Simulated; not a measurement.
**GaN (honeycomb bilayer): band edges against the vacuum level**

Wanted: ionisation potential and electron affinity of GaN (honeycomb bilayer) from density functionals and G0W0.

Method: density functionals and G0W0, plane waves, PAW, Coulomb interaction cut off across the vacuum.

Report form: the programs' logs are mostly left out.

## Step 1: Set-up

The cell holds 4 atoms: 2 Ga and 2 N. Its edges and angles: a = 3.267 Å, b = 3.267 Å, c = 28.100 Å, α = 90.0°, β = 90.0°, γ = 120.0°. Regions: layer 1 (GaN-hc), 2 atoms (1 Ga and 1 N); layer 2 (GaN-hc), 2 atoms (1 Ga and 1 N). Vacuum lies along c.

The structure was relaxed with PBE-D3(BJ). The runs that relaxed it are not among those shown. The Coulomb interaction is cut off across the vacuum.

## Step 2: PBE, 6×6×1 mesh

The cheap functional maps the bands first; the places of the edges decide which points the dearer methods must see.

This step: DFT, PBE, plane waves, PAW; PAW set soft_1.

File input.yaml:

```yaml
crystal:
  lattice:
    - [3.2666679666, 0.0, 0.0]
    - [-1.6333339833, 2.8290174448, 0.0]
    - [0.0, 0.0, 28.1]
  atoms:
    - { symbol: Ga, position: [0.3333333333, 0.6666666667, 0.4589579169] }
    - { symbol: "N", position: [0.6666666667, 0.3333333333, 0.4564219099] }
    - { symbol: Ga, position: [0.6666666667, 0.3333333333, 0.5410420831] }
    - { symbol: "N", position: [0.3333333333, 0.6666666667, 0.5435780901] }
  periodic: [true, true, false]
kpoints:
  mp_grid: { grid: [6, 6, 1] }
  band_path:
    path:
      - [0, 0, 0]
      - [0.5, 0, 0]
      - [0.3333333333333, 0.3333333333333, 0]
      - [0, 0, 0]
    npoints: 10
hamiltonian:
  xc: pbe
  pseudopotentials: { kind: paw, paw: { folder: soft_1 } }
scf:
  occupations: { method: fermi_dirac, width: 0.02 }
  n_extra_bands: 5
output:
  eigenvalues: true
  write_density: true
  write_potential: true
  elf: true
  volumetric_format: npy
```

The run is started by

```bash
$ dft run input.yaml --threads 4 --pin off --max-ram 17510MiB --backend cpu --events-out ev --progress --plain --runs-dir out
```

Run time: 3.4 s. Hardware: 4 threads of Arm Neoverse N1, shared host; peak memory 0.52 GiB.

Numbers from this step:

```
filled bands                    : 18
gap                             : 2.041 eV
valence top at                  : k = (0.200, 0.200, 0.000)
conduction bottom at            : Γ
least direct gap                : 2.382 eV
cell height                     : 28.1 Å
thickness between outer atoms   : 2.449 Å
ionisation potential (top face) : 5.331 eV
electron affinity (top face)    : 3.290 eV
```

The gap is indirect, with the least direct gap 0.34 eV higher.

The planar mean of the electrostatic potential energy by height above the sheet's middle:

| height above the sheet's middle (Å) | planar mean of the electrostatic potential energy (eV) |
| --- | --- |
| -8.20 | 7.4e-5 |
| -7.76 | -1.4e-4 |
| -7.32 | 8.3e-5 |
| -6.88 | -1.8e-4 |
| -6.44 | 8.5e-5 |
| -6.00 | -2.8e-4 |
| -5.56 | -6.3e-5 |
| -5.12 | -9.7e-4 |
| -4.68 | -0.00201 |
| -4.24 | -0.00789 |
| -3.81 | -0.0247 |
| -3.37 | -0.0863 |
| -2.93 | -0.295 |
| -2.49 | -1.05 |
| -2.05 | -4.01 |
| -1.61 | -8.91 |
| -1.17 | -9.08 |
| -0.73 | -7.74 |
| -0.29 | -5.17 |
| 0.29 | -5.17 |
| 0.73 | -7.74 |
| 1.17 | -9.08 |
| 1.61 | -8.91 |
| 2.05 | -4.01 |
| 2.49 | -1.05 |
| 2.93 | -0.295 |
| 3.37 | -0.0863 |
| 3.81 | -0.0247 |
| 4.24 | -0.00789 |
| 4.68 | -0.00201 |
| 5.12 | -9.7e-4 |
| 5.56 | -6.3e-5 |
| 6.00 | -2.8e-4 |
| 6.44 | 8.5e-5 |
| 6.88 | -1.8e-4 |
| 7.32 | 8.3e-5 |
| 7.76 | -1.4e-4 |
| 8.20 | 7.4e-5 |

## Step 3: HSE06, 6×6×1 mesh

HSE06 mixes in a quarter of exact exchange at short range. Exchange couples all pairs of k points, which makes a full band path dear, so levels are read on the mesh and at chosen points.

This step: DFT, HSE06, plane waves, PAW; PAW set soft_1.

Edit input.yaml of step 2 so:

```diff
@@ -15,12 +15,12 @@
     path:
-      - [0, 0, 0]
-      - [0.5, 0, 0]
-      - [0.3333333333333, 0.3333333333333, 0]
-      - [0, 0, 0]
-    npoints: 10
+      - [0.0, 0.0, 0.0]
+      - [0.5, 0.0, 0.0]
+      - [0.3333333333, 0.3333333333, 0.0]
+      - [0.2, 0.2, 0.0]
+    npoints: 1
 hamiltonian:
-  xc: pbe
+  xc: hse06
   pseudopotentials: { kind: paw, paw: { folder: soft_1 } }
 scf:
-  occupations: { method: fermi_dirac, width: 0.02 }
+  occupations: { method: fixed }
   n_extra_bands: 5
@@ -28,5 +28 @@
   eigenvalues: true
-  write_density: true
-  write_potential: true
-  elf: true
-  volumetric_format: npy
```

The job ended after 73 s (4 threads; peak memory 3 GiB).

This step gave:

```
gap                             : 3.300 eV
valence top at                  : k = (0.200, 0.200, 0.000)
conduction bottom at            : Γ
least direct gap                : 3.607 eV
cell height                     : 28.1 Å
thickness between outer atoms   : 2.449 Å
ionisation potential (top face) : 6.037 eV
electron affinity (top face)    : 2.737 eV
exact-exchange fraction         : 0.25
```

The gap stands +1.26 eV against PBE.

## Step 4: G0W0@PBE, 172 bands, 6×6×1 mesh

G0W0 replaces the xc potential by the self-energy, built once from these orbitals. Only a window of levels is corrected, while the sums run over the empty bands that the input names. This step takes PAW set soft_1 files.

This step: G0W0 on PBE, plane waves, PAW; PAW set soft_1.

Edit input.yaml of step 3 so:

```diff
@@ -13,11 +13,4 @@
   mp_grid: { grid: [6, 6, 1] }
-  band_path:
-    path:
-      - [0.0, 0.0, 0.0]
-      - [0.5, 0.0, 0.0]
-      - [0.3333333333, 0.3333333333, 0.0]
-      - [0.2, 0.2, 0.0]
-    npoints: 1
 hamiltonian:
-  xc: hse06
+  xc: pbe
   pseudopotentials: { kind: paw, paw: { folder: soft_1 } }
@@ -25,4 +18,7 @@
   occupations: { method: fixed }
-  n_extra_bands: 5
-output:
-  eigenvalues: true
+gw:
+  n_empty_bands: 154
+  ecut_chi: 41
+  qp_bands: [v2, c2]
+  qp_kpoints: band_edges
+  screening: { model: contour_deformation }
```

Elapsed: 32 s, on 4 threads; peak memory 0.86 GiB.

This step gave:

- bands summed: 172
- plane waves in the screening matrix: 155
- G0W0 gap on the mesh: 3.602 eV
- k of the valence top: 0.1667, 0.1667, 0
- k of the conduction bottom: 0, 0, 0
- starting gap on the mesh: 2.104 eV
- least direct G0W0 gap on the computed points: 3.863 eV

The gap on the mesh goes from 2.10 eV to 3.60 eV, a correction of +1.50 eV. Between the two edge states, bare exchange in place of the xc potential would open the gap by 7.74 eV, and correlation takes back 6.24 eV. The start differs from the 2.04 eV found before because this mesh misses an edge.

## Step 5: G0W0@PBE, 401 bands, 6×6×1 mesh

Bands and screening cutoff are moved together, since each hides the error of the other.

Edit input.yaml of step 4 so:

```diff
@@ -18,5 +18,6 @@
   occupations: { method: fixed }
+  convergence: { dr2_threshold: 1.0e-10 }
 gw:
-  n_empty_bands: 154
-  ecut_chi: 41
+  n_empty_bands: 383
+  ecut_chi: 75.0
   qp_bands: [v2, c2]
```

It took 2.3 min on 4 threads; peak memory 1.9 GiB.

Numbers from this step:

* bands summed: 401
* plane waves in the screening matrix: 363
* G0W0 gap on the mesh: 3.755 eV
* k of the valence top: 0.1667, 0.1667, 0
* k of the conduction bottom: 0, 0, 0
* starting gap on the mesh: 2.104 eV
* least direct G0W0 gap on the computed points: 4.038 eV

Against the run with 6×6×1 mesh, 154 empty bands, screening to 41 eV, PAW set soft_1 files, the gap moves by +0.15 eV.

## Step 6: Edges on one scale

Energies in eV below the vacuum level of the top face. Times are wall times on 4 threads of Arm Neoverse N1, shared host, good to a factor of about two.

| level | mesh | ionisation potential | electron affinity | difference | time |
| --- | --- | --- | --- | --- | --- |
| PBE | 6×6×1 | 5.33 | 3.29 | 2.04 | 3.4 s |
| HSE06 | 6×6×1 | 6.04 | 2.74 | 3.30 | 73 s |
| G0W0@PBE, 172 bands | 6×6×1 | 5.87 | 2.27 | 3.60 | 32 s |
| G0W0@PBE, 401 bands | 6×6×1 | 6.10 | 2.35 | 3.75 | 2.3 min |

## Step 7: Outcome

| Item | Value |
| --- | --- |
| PBE | IP 5.33 eV, EA 3.29 eV |
| HSE06 | IP 6.04 eV, EA 2.74 eV |
| G0W0@PBE, 401 bands (short of the band limit) | IP 6.10 eV, EA 2.35 eV |
| estimated G0W0 limit | IP 6.27 eV, EA 2.40 eV |
| known limits | not at the basis limit; coarse mesh for a sheet; no spin-orbit coupling |

What this shows: From 172 to 401 bands the ionisation potential grows by +0.23 eV while the gap changes by +0.15 eV. A line in one over the bands estimates limits of 6.27 eV and 2.40 eV. The 6×6×1 mesh misses a band edge: over a band path and the mesh of a run apart the PBE gap is 2.04 eV, so the G0W0 gap over the zone may lie about 0.06 eV below its value on the mesh. Absolute G0W0 levels, the valence edge above all, usually converge more slowly with bands than the gap, and all values hold for this one mesh. The mesh in the plane is coarse for a sheet; gap and any exciton binding can still move on denser ones. The many-body steps are scalar-relativistic: spin-orbit coupling is not in them.

[Paths, hosts, dates, memory and timing lines, banners, echoed tables and standing remarks are left out of the program output.]

[Logs are printed without paths, hosts, clocks, repeated set-up lines and the standing remarks that a program may print on its own settings, such as how far it seeks lower states.]

[Runs of the session that timed out or met a known fault of the program may be left out.]

[Cells called generated may have been cut or substituted from an entry of the Crystallography Open Database or the Materials Project.]

[Hosts, paths, dates, database ids (printed as entryN), source tags and the programs' standing remarks are cut or masked in the printed files.]
